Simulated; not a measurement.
# Lattice dynamics of Li2TaNbO4 (built on the sites of a database entry of LiNbO2), part 2 of 2

Wanted: vibrations and spectra of Li2TaNbO4 (built on the sites of a database entry of LiNbO2); the cell is already relaxed. After the zone centre comes a 3×3×1 q mesh on a 9×9×4 k mesh.

DFT LDA, scalar-relativistic, plane waves, PAW.

So far. Step 2 (Zone-centre response): Before it was imposed, the acoustic sum rule was missed by 1.2e-4 eV/Å² and the charge sum rule by 0.0050 e. Small misses are needed for a sound result but don't prove that mesh and cutoff are converged. The lowest optical mode is real, 65.2 cm⁻¹.

The structure was built from a prototype and need not be the compound's stable phase.

### Step 3. The dispersion

The mesh has a single point along some directions, so zone-edge points there are not solved. Linear response on a 3×3×1 q mesh gives force constants as far as a supercell of that size would, and the tensors from the zone-centre run are typed in so that the long-range dipole term is interpolated apart.

The input, input.yaml:

```yaml
crystal:
  lattice:
    - [2.8660296729, 2.8063e-06, 0.0]
    - [-1.4330172668, 2.4820531016, 0.0]
    - [0.0, 0.0, 10.2482946898]
  atoms:
    - { symbol: Li, position: [0.0, 0.0, -0.0004504352] }
    - { symbol: Li, position: [0.0, 0.0, 0.5004504352] }
    - { symbol: Nb, position: [0.3333333333, 0.6666666667, 0.75] }
    - { symbol: Ta, position: [0.6666666667, 0.3333333333, 0.25] }
    - { symbol: O, position: [0.3333333333, 0.6666666667, 0.1215667146] }
    - { symbol: O, position: [0.6666666667, 0.3333333333, 0.6223846146] }
    - { symbol: O, position: [0.3333333333, 0.6666666667, 0.3784332854] }
    - { symbol: O, position: [0.6666666667, 0.3333333333, 0.8776153854] }
kpoints:
  mp_grid: { grid: [9, 9, 4] }
hamiltonian:
  xc: lda
scf:
  occupations: { method: fixed }
output:
  eigenvalues: true
phonons:
  method: dfpt
  qmesh: [3, 3, 1]
  temperatures: { t_max: 1000, t_step: 50 }
  qpath:
    path:
      - [[0.0, 0.0, 0.0], [0.5, 0.0, 0.0], [0.33333333, 0.33333333, 0.0], [0.0, 0.0, 0.0], [0.0, 0.0, 0.5], [0.5, 0.0, 0.5], [0.33333333, 0.33333333, 0.5], [0.0, 0.0, 0.5]]
      - [[0.5, 0.0, 0.5], [0.5, 0.0, 0.0]]
      - [[0.33333333, 0.33333333, 0.5], [0.33333333, 0.33333333, 0.0]]
    npoints: 10
  non_analytic_term:
    high_frequency_dielectric_tensor: [[10.2501, 0.0, 0.0], [0.0, 10.2501, 0.0], [0.0, 0.0, 3.8598]]
    born_effective_charges:
      - { species: Li, tensor: [[1.1122, 0.0, 0.0], [0.0, 1.1122, 0.0], [0.0, 0.0, 1.7065]] }
      - { species: Li, tensor: [[1.1122, 0.0, 0.0], [0.0, 1.1122, 0.0], [0.0, 0.0, 1.7065]] }
      - { species: Nb, tensor: [[2.4978, 0.0, 0.0], [0.0, 2.4978, 0.0], [0.0, 0.0, 1.4184]] }
      - { species: Ta, tensor: [[2.7662, 0.0, 0.0], [0.0, 2.7662, 0.0], [0.0, 0.0, 1.5051]] }
      - { species: O, tensor: [[-1.9367, 0.0, 0.0], [0.0, -1.9367, 0.0], [0.0, 0.0, -1.6094]] }
      - { species: O, tensor: [[-1.8075, 0.0, 0.0], [0.0, -1.8075, 0.0], [0.0, 0.0, -1.5589]] }
      - { species: O, tensor: [[-1.9367, 0.0, 0.0], [0.0, -1.9367, 0.0], [0.0, 0.0, -1.6094]] }
      - { species: O, tensor: [[-1.8075, 0.0, 0.0], [0.0, -1.8075, 0.0], [0.0, 0.0, -1.5589]] }
    source: "zone-centre run at this cell"
```

Run with:

```console
$ dft run input.yaml --threads 8 --pin off --max-ram 14336MiB --backend cpu --events-out ev --progress --plain --runs-dir out
```

Numbers of over 12 decimals in the logs are rounded to 6 here.

What it wrote:

```text
Warning: phonons: the dynamical matrix that this run interpolates holds no multipole term above the dipole-dipole one, and a site of this crystal is no centre of inversion, so its interpolated transverse optical and acoustic branches and sound speeds can stay off near Gamma, and the density of states and the thermodynamics with them. What a run solves at a wave vector of phonons.qpoints, Gamma apart, where the deck admits one, is free of this, and under fd what a larger phonons.supercell samples
[...]
Crystal: 8 atoms, lattice volume = 72.903 Å³
Basis set: ecut = 420 eV, 1439 PW (Γ), exchange–correlation on 40×40×144 points (8 copies of the dense FFT grid, shifted against one another)
Bands: 36, of which v1, the nominal top of the filled ones, is band 28 counted from 1 (27 counted from 0)
Symmetry: 12 space group operations
k-points: 36 of 324 (time reversal used)
[...]
SCF iter   1: F=—  HF=-16759.879449 eV  |F-HF|=—  |Δ(HF+E_count)|=         —  Δρ=2.39e-2  dr2=3.75e-1  ethr=1.77e-3  ⟨swp⟩=5.0  Hψ=5027  notcnv=0  defer=215
[...]
SCF iter  11: F=-16759.781144 eV  HF=-16759.781144 eV  |F-HF|=0.00e0  |Δ(HF+E_count)|=    0.00e0  Δρ=5.01e-8  dr2=1.70e-12  ethr=1.00e-12  ⟨swp⟩=11.1  Hψ=6346  notcnv=0
SCF 1 converged in 11 iterations: F = -16759.781144 eV  dr2 = 1.70e-12
[...]
NSCF: frozen V_eff on 36 k-points
[...]
DFPT response loops at q = (0, 0, 0) (fractional): preconditioner auto → Resta (q_TF=auto, 2.611 Å⁻¹)  ε∞=6.2 (no band partly filled); β = 1.00, the filter's whole step (`scf.mixing.beta` (0.50) is not read by the response loops at its default; to damp them type it under 1.00, their step now; it binds the ground state too); Broyden in place of MSR1
[...]
SCF converged after 11 iterations
Free energy (F): -16759.781144 eV
[...]
Internal energy: -16759.781144 eV  (E = F + TS)
E sigma→0 (E₀):  -16759.781144 eV
Fermi energy:    14.348014 eV
[...]
--- Band table (eV; the first three rows and the last of 36) ---
  k-point 0: bands = [... 24 lower, 9.6775, 10.3922, 13.7796, 14.3480, 15.8993, 15.8993, 16.4439, 16.4439, ... 4 higher]
  k-point 1: bands = [... 24 lower, 9.6659, 10.1515, 13.8742, 14.3097, 15.9018, 15.9018, 16.4413, 16.4413, ... 4 higher]
  k-point 2: bands = [... 24 lower, 9.6490, 9.6490, 13.9897, 14.2474, 15.9045, 15.9045, 16.4388, 16.4388, ... 4 higher]
  k-point 35: bands = [... 24 lower, 9.1429, 9.2003, 13.5472, 13.9194, 16.3963, 17.1647, 18.3421, 18.5296, ... 4 higher]
--- Phonons (Γ-DFPT): 10 representative perturbations + reference (Σ response iterations 35) ---
  ASR residual: 3.768e-5 → 0.000e0 eV/Å²; symmetrization residual: 2.233e-6 eV/Å²
[...]
--- Phonons (arbitrary-q DFPT): 3 irreducible q on the 3×3×1 mesh ---
  q = [0.0000, 0.0000, 0.0000] (star 1, of the zone-centre solve; hermiticity 7.98e-8, symmetrization 2.57e-8): -0.00 -0.00 -0.00 65.25 65.25 129.90 225.02 225.02 232.12 232.12 424.58 431.20 431.20 436.86 436.86 437.37 437.37 469.61 469.61 503.91 619.39 645.36 691.30 710.47
  q = [0.0000, 0.3333, 0.0000] (star 6, 15 solved perturbations in 3726 linear systems a pass and spin channel, the states on 324 of 324 k-point pairs; hermiticity 9.82e-8, symmetrization 4.15e-8): 153.95 168.54 198.97 217.32 242.57 257.98 261.51 320.37 363.37 366.80 390.68 395.02 439.24 449.74 452.06 469.58 474.37 486.09 494.53 507.92 541.46 544.57 600.48 610.04
[...]
sum rule: each row above includes the acoustic sum rule's correction from the zone centre's row sums; it moved no ω² by more than (0.81 cm⁻¹)²
  mesh force constants: q→R imaginary residual 0.00e0; ASR residual 3.768e-5 → 0.000e0 eV/Å²; symmetrization residual 4.263e-14 eV/Å²
  interpolated dispersion: 94 rows × 24 modes
  density of states and harmonic sums: on the 27×27×6 q-mesh, interpolated from the force constants of a 3×3×1 supercell (with the dipole–dipole term of supplied tensors)
  largest difference from the sums on the solved wave vectors: F 5.85e-2 eV, S 8.72e-5 and C_V 2.86e-5 eV/K
  zero-point energy: 0.582388 eV/cell   skipped modes (ω ≤ 0): 3   left out of the sums: 2.86e-5 of the cell's modes: C_V's classical limit lies that fraction below 3 k_B per atom; for a crystal, a wire or a layer, F and S can be off by more, and a phonons.interpolated_qmesh denser along its periods is the remedy for the sampling
```

It took 3.5 min on 8 threads of Arm Neoverse V2, shared host; peak memory 2.2 GiB.

Numbers from this step:

| Quantity | Value |
| --- | --- |
| sum-rule residual before enforcement | 3.77e-5 eV/Å² |
| lowest mode on the q mesh (acoustic modes at Γ apart) | 65.25 cm⁻¹ |
| highest frequency at a solved wavevector (no LO-TO term at Γ) | 710.5 cm⁻¹ |

Frequencies (cm⁻¹) solved at each irreducible wavevector; negative means imaginary. Frequencies by wavevector, by row:

| q in reciprocal lattice units | star | mode 1 | mode 2 | mode 3 | mode 4 | mode 22 | mode 23 | mode 24 |
| --- | --- | --- | --- | --- | --- | --- | --- | --- |
| 0 0 0 | 1 | 0 | 0 | 0 | 65.2 | 645.4 | 691.3 | 710.5 |
| 0 0.3333 0 | 6 | 153.9 | 168.5 | 199 | 217.3 | 544.6 | 600.5 | 610 |
| 0.3333 0.3333 0 | 2 | 196.7 | 250.4 | 254.1 | 256 | 511.8 | 541 | 549.7 |

Symmetry leaves 3 wavevectors to solve. The lowest mode among them, the acoustic zeros apart, lies at Γ and is real, 65.2 cm⁻¹.

### Step 4. Another isotope, element Li, natural mass 6.94 amu

An isotope changes the mass and not the force constants, so no new electronic calculation is needed; the shifts show which modes move this element.

The same force constants with the mass of Li changed from 6.940 to 6.015 u (phonopy, no LO-TO term). Both lists are sorted by frequency; levels can cross, so a row need not hold one and the same mode. Modes under 3 cm⁻¹ are left out. Isotope shifts, by row, the first 40 of 60 rows:

| q | rank | natural mass (cm⁻¹) | changed mass (cm⁻¹) |
| --- | --- | --- | --- |
| 0 0 0 | 4 | 65.25 | 65.26 |
| 0 0 0 | 5 | 65.25 | 65.26 |
| 0 0 0 | 6 | 129.9 | 129.9 |
| 0 0 0 | 7 | 225 | 241.3 |
| 0 0 0 | 8 | 225 | 241.3 |
| 0 0 0 | 9 | 232.1 | 248.4 |
| 0 0 0 | 10 | 232.1 | 248.4 |
| 0 0 0 | 11 | 424.6 | 431.9 |
| 0 0 0 | 12 | 431.2 | 431.9 |
| 0 0 0 | 13 | 431.2 | 437.2 |
| 0 0 0 | 14 | 436.9 | 437.2 |
| 0 0 0 | 15 | 436.9 | 437.4 |
| 0 0 0 | 16 | 437.4 | 437.4 |
| 0 0 0 | 17 | 437.4 | 453.2 |
| 0 0 0 | 18 | 469.6 | 469.8 |
| 0 0 0 | 19 | 469.6 | 469.8 |
| 0 0 0 | 20 | 503.9 | 526.4 |
| 0 0 0 | 21 | 619.4 | 621.4 |
| 0 0 0 | 22 | 645.4 | 645.4 |
| 0 0 0 | 23 | 691.3 | 710.5 |
| 0 0 0 | 24 | 710.5 | 710.9 |
| 0 0.3333 0 | 1 | 153.9 | 154.2 |
| 0 0.3333 0 | 2 | 168.5 | 168.6 |
| 0 0.3333 0 | 3 | 199 | 199.4 |
| 0 0.3333 0 | 4 | 217.3 | 217.9 |
| 0 0.3333 0 | 5 | 242.6 | 242.9 |
| 0 0.3333 0 | 6 | 258 | 276.9 |
| 0 0.3333 0 | 7 | 261.5 | 279.9 |
| 0 0.3333 0 | 8 | 320.4 | 322 |
| 0 0.3333 0 | 9 | 363.4 | 387.5 |
| 0 0.3333 0 | 10 | 366.8 | 391.5 |
| 0 0.3333 0 | 11 | 390.7 | 418.2 |
| 0 0.3333 0 | 12 | 395 | 421.3 |
| 0 0.3333 0 | 13 | 439.2 | 439.4 |
| 0 0.3333 0 | 14 | 449.7 | 449.8 |
| 0 0.3333 0 | 15 | 452.1 | 452.2 |
| 0 0.3333 0 | 16 | 469.6 | 469.7 |
| 0 0.3333 0 | 17 | 474.4 | 474.6 |
| 0 0.3333 0 | 18 | 486.1 | 486.6 |
| 0 0.3333 0 | 19 | 494.5 | 495 |

A mode of this element alone would shift by +7.41 %. The highest zone-centre frequency without the field goes from 710.5 to 710.9 cm⁻¹ (+0.1 %). The product of the frequency ratios over all optical modes at Γ is 1.524; the product rule, (m/m′)^(3k/2) (M′/M)^(3/2) with k = 2 such atoms and M the mass of the cell, gives 1.524.

### Step 5. Isotope substitution, element O, natural mass 15.999 amu

The same for O, from 16.00 to 18.00 u.

A mode of this element alone would shift by -5.72 %. The highest zone-centre frequency without the field goes from 710.5 to 677.8 cm⁻¹ (-4.6 %). The product of the frequency ratios over all optical modes at Γ is 0.510; the product rule, (m/m′)^(3k/2) (M′/M)^(3/2) with k = 4 such atoms and M the mass of the cell, gives 0.510.

### Step 6. What came out

- space group (within 0.01 Å): P-6m2
- volume per atom: 9.11 Å³
- gap on the k-mesh: 1.55 eV
- highest optical mode at the zone centre (no LO-TO term): 710 cm⁻¹
- top of the zone-centre spectrum with the field: 734 cm⁻¹
- lowest optical zone-centre mode: 65.2 cm⁻¹
- mean high-frequency dielectric constant: 8.12
- mean static dielectric constant: 14.3
- largest Born charge (third of the trace): 2.35 e
- lowest mode on the q mesh (acoustic modes at Γ apart): 65.2 cm⁻¹
- imaginary modes on the 3×3×1 q mesh: none

In words: The structure is a minimum as far as tested: no mode is imaginary at the 3 irreducible wavevectors of the 3×3×1 mesh, and the softest away from the acoustic zeros lies at 65 cm⁻¹. Without the field, the optical modes at Γ span 65 to 710 cm⁻¹. The highest mode in this list at Γ, 710.5 cm⁻¹, is mostly motion of O (81 % of the kinetic energy). With the macroscopic field of the longitudinal modes the top of the zone-centre spectrum lies at 734 cm⁻¹, against 710 cm⁻¹ without it. Lattice motion raises the mean dielectric constant from 8.12 to 14.27. The strongest infrared line is at 437 cm⁻¹. With the field response the log warns that the k mesh is coarse for the force constants too, so the frequencies may not be converged. The q mesh is too sparse to interpolate, so only the solved wavevectors are given. The program warns that the interpolation holds no quadrupole term, so branches close to Γ can be off in this crystal. Spin-orbit coupling is left out, which can matter for the heavy elements here. The starting cell was built on a prototype and not taken from a measurement, so the phase need not exist. These are harmonic frequencies at zero temperature: anharmonic shifts, linewidths and thermal expansion are left out.

[Logs are printed without paths, hosts, clocks, repeated set-up lines and the standing remarks that a program may print on its own settings, such as how far it seeks lower states.]

[Hosts, paths, dates, database ids (printed as entryN), source tags and the programs' standing remarks are cut or masked in the printed files.]
